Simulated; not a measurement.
# BiAs (model cell, started as CsCl type): phonon inputs changed, part 2 of 2

Which inputs matter for the phonons of BiAs (model cell, started as CsCl type), and which break the run?

DFT PBEsol, scalar-relativistic, plane waves, PAW.

So far, highest frequency on the path or at a solved wavevector (cm⁻¹): step 3 (response at finite wavevector) 118.

The structure was built from a prototype and need not be the compound's stable phase.

## Step 5: Test: coarser exchange-correlation grid

The change under test: coarser exchange-correlation grid. A coarse grid for exchange and correlation breaks translation symmetry slightly, which shows in the acoustic modes. Against the base run the input also has a 2×2×2 q mesh.

input.yaml

```yaml
crystal:
  lattice:
    - [3.6289249598, 0.0, 0.0]
    - [0.0, 3.6289249598, 0.0]
    - [0.0, 0.0, 3.6289249598]
  atoms:
    - { symbol: Bi, position: [0.0, 0.0, 0.0] }
    - { symbol: As, position: [0.5, 0.5, 0.5] }
kpoints:
  mp_grid: { grid: [12, 12, 12] }
hamiltonian:
  xc: pbesol
scf:
  occupations: { method: methfessel_paxton, width: 0.15 }
output:
  eigenvalues: true
phonons:
  method: dfpt
  qmesh: [2, 2, 2]
  temperatures: { t_max: 1000, t_step: 50 }
  qpath:
    path:
      - [[0.0, 0.0, 0.0], [0.0, 0.5, 0.0], [0.5, 0.5, 0.0], [0.0, 0.0, 0.0], [0.5, 0.5, 0.5], [0.0, 0.5, 0.0]]
      - [[0.5, 0.5, 0.5], [0.5, 0.5, 0.0]]
    npoints: 10
basis:
  xc_grid: 1
```

Started as:

```
$ dft run input.yaml --threads 4 --pin off --max-ram 7168MiB --backend cpu --events-out ev --progress --plain --runs-dir out
```

Numbers of over 12 decimals in the logs are rounded to 6 here.

Output:

```text
Engine: dft, aarch64-unknown-linux-gnu
Pseudopotentials: kind: paw
Pseudopotential: Bi, paw, valence charge 15, recommended cutoff 420 eV (normal), Bi.paw
Pseudopotential: As, paw, valence charge 15, recommended cutoff 420 eV (normal), As.paw
Functional definition: PBEsol
  exchange = pbesol_x
  correlation = pbesol_c
Crystal: 2 atoms, lattice volume = 47.790 Å³
Basis set: ecut = 420 eV, 925 PW (Γ)
Bands: 19, of which v1, the nominal top of the filled ones, is band 15 counted from 1 (14 counted from 0)
Symmetry: 48 space group operations
k-points: 84 of 1728
Non-local potential: Bi, projectors of the file, l = 0: 2, l = 1: 2, l = 2: 2, l = 3: 2
Non-local potential: As, projectors of the file, l = 0: 2, l = 1: 2, l = 2: 3, l = 3: 1
PAW form: soft (Blöchl's): semilocal exchange-correlation on the pseudo side does not see the compensation charge
PAW frozen core: Bi, regenerated for the run's functional, and the local potential with it (the file was generated under x = pbe(κ = 0.804, μ = 0.219515), c = pbe(β = 0.066725))
PAW frozen core: As, regenerated for the run's functional, and the local potential with it (the file was generated under x = pbe(κ = 0.804, μ = 0.219515), c = pbe(β = 0.066725))
PAW one-centre angular grid: Bi, 590 points (default); XC on 64 Gauss nodes
PAW one-centre angular grid: As, 590 points (default); XC on 64 Gauss nodes
Initial density: superposition of atomic densities (neutral atoms: chi_scale 0, normalization atom), corrected by the library's trained network
Initial wavefunctions: pseudopotential atomic-orbital guess
Functional: x = pbesol(κ = 0.804, μ = 0.123457), c = pbesol(β = 0.046)
SCF iter   1: F=—  HF=-17054.619046 eV  |F-HF|=—  |Δ(HF+E_count)|=         —  Δρ=3.45e-3  dr2=1.21e-2  ethr=1.77e-3  ⟨swp⟩=5.4  Hψ=6963  notcnv=0
preconditioner: auto → Kerker (q_TF=auto, 2.525 Å⁻¹)  [metal: Δε(μ)=0.044 eV  Ē_g=18.259 eV  σ=0.150 eV  W_gap=0.24  n_scr=18 (ndim 8)  ℏωp=24.0 eV  f_vac=0.000  D(μ)=1.64/eV (n_scr^D=18)]
SCF iter   2: F=—  HF=-17054.615603 eV  |F-HF|=—  |Δ(HF+E_count)|=   3.44e-3  S|Δr|=    0.00e0  Δρ=1.78e-3  dr2=2.72e-3  ethr=4.03e-5  ⟨swp⟩=1.6  Hψ=2808  notcnv=0
SCF iter   3: F=—  HF=-17054.614996 eV  |F-HF|=—  |Δ(HF+E_count)|=   6.07e-4  S|Δr|=    0.00e0  Δρ=5.16e-4  dr2=2.25e-4  ethr=9.06e-6  ⟨swp⟩=2.0  Hψ=2861  notcnv=0
SCF iter   4: F=—  HF=-17054.614944 eV  |F-HF|=—  |Δ(HF+E_count)|=   5.18e-5  S|Δr|=    0.00e0  Δρ=2.10e-4  dr2=1.18e-5  ethr=7.51e-7  ⟨swp⟩=2.9  Hψ=2813  notcnv=0
SCF iter   5: F=—  HF=-17054.614955 eV  |F-HF|=—  |Δ(HF+E_count)|=   1.11e-5  S|Δr|=    0.00e0  Δρ=4.45e-5  dr2=6.86e-7  ethr=3.93e-8  ⟨swp⟩=2.1  Hψ=2401  notcnv=0
SCF iter   6: F=—  HF=-17054.614944 eV  |F-HF|=—  |Δ(HF+E_count)|=   1.10e-5  S|Δr|=    0.00e0  Δρ=1.98e-5  dr2=1.34e-7  ethr=2.29e-9  ⟨swp⟩=2.0  Hψ=2863  notcnv=0
SCF iter   7: F=—  HF=-17054.614944 eV  |F-HF|=—  |Δ(HF+E_count)|=   6.27e-9  S|Δr|=    0.00e0  Δρ=5.10e-6  dr2=9.15e-9  ethr=4.47e-10  ⟨swp⟩=2.0  Hψ=2386  notcnv=0
SCF iter   8: F=—  HF=-17054.614944 eV  |F-HF|=—  |Δ(HF+E_count)|=   3.57e-9  S|Δr|=    0.00e0  Δρ=6.27e-7  dr2=1.35e-10  ethr=3.05e-11  ⟨swp⟩=2.0  Hψ=2445  notcnv=0
SCF iter   9: F=-17054.614944 eV  HF=-17054.614944 eV  |F-HF|=7.28e-12  |Δ(HF+E_count)|=  1.13e-10  S|Δr|=    0.00e0  Δρ=8.21e-8  dr2=3.61e-12  ethr=1.00e-12  ⟨swp⟩=6.7  Hψ=7729  notcnv=0
SCF 1 converged in 9 iterations: F = -17054.614944 eV  dr2 = 3.61e-12
[...]
eigensolver tolerance schedule: the retry pair's looser diagonalisation over-reported the residual by 136998.10 of it (diagonalisation noise at an unbounded share of the residual, at the tolerance the schedule requests for it); recorded, not acted on — ethr = c·dr2/N_el stays at c = 1.0e-1
[...]
SCF 2 converged in 4 iterations: F = -17054.614944 eV  dr2 = 6.10e-12
phonons: the bands overlap, so this run is a metal and interpolates without the dipole-dipole term. If the crystal is really an insulator or semiconductor, its LO-TO splitting is missing
NSCF: frozen V_eff on 84 k-points
NSCF: frozen V_eff on 196 k-points
DFPT response loops at q = (0, 0, 0) (fractional): preconditioner auto → Kerker (q_TF=auto, 2.525 Å⁻¹) (partly filled bands, converged f_vac=0.000); β = 1.00, the filter's whole step (`scf.mixing.beta` (0.50) is not read by the response loops under this deck's `scf.mixing.preconditioner`; to damp them name `kerker` or `kerker_dos`, under which they read `scf.mixing.beta`, and type it under 1.00, their step now; both keys bind the ground state too); Broyden in place of MSR1
NSCF: frozen V_eff on 686 k-points
DFPT response loops at q = (0, 0, -0.5) (fractional): mixed as the last ones told, above
NSCF: frozen V_eff on 686 k-points
DFPT response loops at q = (0, -0.5, -0.5) (fractional): mixed as the last ones told, above
```

The job ended after 60 s (4 threads of Arm Neoverse V2, shared host; peak memory 1.1 GiB).

The run was cut off at the time limit after its SCF cycle had converged; no result of it is taken.

The program's message: “Warning: RAYON”

## Step 6: Test: a typed displacement of 0.01 Å

The change under test: a typed displacement of 0.01 Å. A short step drowns in force noise and a long one picks up anharmonic terms. Against the base run the input also has finite displacements, to which this key belongs, in place of linear response, in a 2×2×2 supercell.

Changes to input.yaml since step 5:

```diff
@@ -17,4 +17,4 @@
 phonons:
-  method: dfpt
-  qmesh: [2, 2, 2]
+  method: fd
+  supercell: [2, 2, 2]
   temperatures: { t_max: 1000, t_step: 50 }
@@ -25,3 +25,2 @@
     npoints: 10
-basis:
-  xc_grid: 1
+  amplitude: 0.01
```

Output:

```text
Engine: dft, aarch64-unknown-linux-gnu
Pseudopotentials: kind: paw
Pseudopotential: Bi, paw, valence charge 15, recommended cutoff 420 eV (normal), Bi.paw
Pseudopotential: As, paw, valence charge 15, recommended cutoff 420 eV (normal), As.paw
Functional definition: PBEsol
  exchange = pbesol_x
  correlation = pbesol_c
Crystal: 16 atoms, lattice volume = 382.317 Å³
Basis set: ecut = 420 eV, 7497 PW (Γ), exchange–correlation on 100×100×100 points (8 copies of the dense FFT grid, shifted against one another)
Bands: 141, of which v1, the nominal top of the filled ones, is band 120 counted from 1 (119 counted from 0)
Symmetry: 384 space group operations
k-points: 20 of 216
Non-local potential: Bi, projectors of the file, l = 0: 2, l = 1: 2, l = 2: 2, l = 3: 2
Non-local potential: As, projectors of the file, l = 0: 2, l = 1: 2, l = 2: 3, l = 3: 1
PAW form: soft (Blöchl's): semilocal exchange-correlation on the pseudo side does not see the compensation charge
PAW frozen core: Bi, regenerated for the run's functional, and the local potential with it (the file was generated under x = pbe(κ = 0.804, μ = 0.219515), c = pbe(β = 0.066725))
PAW frozen core: As, regenerated for the run's functional, and the local potential with it (the file was generated under x = pbe(κ = 0.804, μ = 0.219515), c = pbe(β = 0.066725))
PAW one-centre angular grid: Bi, 590 points (default); XC on 64 Gauss nodes
PAW one-centre angular grid: As, 590 points (default); XC on 64 Gauss nodes
Initial density: handed on by an earlier stage of this run
Initial wavefunctions: those handed on with the density
Functional: x = pbesol(κ = 0.804, μ = 0.123457), c = pbesol(β = 0.046)
SCF iter   1: F=—  HF=-136436.919686 eV  |F-HF|=—  |Δ(HF+E_count)|=         —  Δρ=1.43e-7  dr2=9.82e-11  ethr=4.17e-12  ⟨swp⟩=3.0  Hψ=7225  notcnv=0
preconditioner: auto → Kerker (q_TF=auto, 2.525 Å⁻¹)  [metal: Δε(μ)=0.019 eV  Ē_g=16.687 eV  σ=0.150 eV  W_gap=0.10  n_scr=92 (ndim 8)  ℏωp=24.0 eV  f_vac=0.000  D(μ)=12.35/eV (n_scr^D=80)]
SCF iter   2: F=-136436.919686 eV  HF=-136436.919686 eV  |F-HF|=0.00e0  |Δ(HF+E_count)|=  2.91e-11  S|Δr|=    0.00e0  Δρ=8.03e-8  dr2=3.37e-11  ethr=1.00e-12  ⟨swp⟩=3.0  Hψ=6710  notcnv=0
SCF 1 converged in 2 iterations: F = -136436.919686 eV  dr2 = 3.37e-11
[...]
Bands: 19, of which v1, the nominal top of the filled ones, is band 15 counted from 1 (14 counted from 0)
Symmetry: 48 space group operations
k-points: 84 of 1728
[...]
eigensolver tolerance schedule: the retry pair's looser diagonalisation over-reported the residual by 117965.75 of it (diagonalisation noise at an unbounded share of the residual, at the tolerance the schedule requests for it); recorded, not acted on — ethr = c·dr2/N_el stays at c = 1.0e-1
[...]
SCF 2 converged in 2 iterations: F = -17054.614961 eV  dr2 = 3.69e-11
[...]
phonons: the bands overlap, so this run is a metal and interpolates without the dipole-dipole term. If the crystal is really an insulator or semiconductor, its LO-TO splitting is missing
Symmetry: 6 space group operations
k-points: 32 of 216 (time reversal used)
[...]
SCF 3 converged in 8 iterations: F = -136436.919597 eV  dr2 = 8.65e-12
[...]
```

Run time: 71 s. Hardware: 4 threads; peak memory 2.3 GiB.

The run was cut off at the time limit after its SCF cycle had converged; no result of it is taken.

The program's message: “Warning: RAYON”

## Step 7: Results

| Quantity | Value |
| --- | --- |
| highest optical mode at the zone centre (no LO-TO term), base | -11.0 cm⁻¹ |
| lowest optical zone-centre mode, base | -11.0 cm⁻¹ |

What this shows: With finite displacements in a 5×5×5 supercell the run was refused at the start: a supercell that doesn't divide the k mesh. With coarser exchange-correlation grid the run was stopped at its time limit after 60 s, which says nothing on the setting. With a typed displacement of 0.01 Å the run was stopped at its time limit after 71 s, which says nothing on the setting. The base run itself has imaginary modes: it ran to its end, but the structure is not a minimum. With no gap, or one that is small against the smearing, the frequencies hang on the k mesh and the smearing, most of all near Kohn anomalies. Spin-orbit coupling is left out, which can matter for the heavy elements here. The starting cell was built on a prototype and not taken from a measurement, so the phase need not exist. These are harmonic frequencies at zero temperature: anharmonic shifts, linewidths and thermal expansion are left out.

[Logs are printed without paths, hosts, clocks, repeated set-up lines and the standing remarks that a program may print on its own settings, such as how far it seeks lower states.]

[Hosts, paths, dates, database ids (printed as entryN), source tags and the programs' standing remarks are cut or masked in the printed files.]
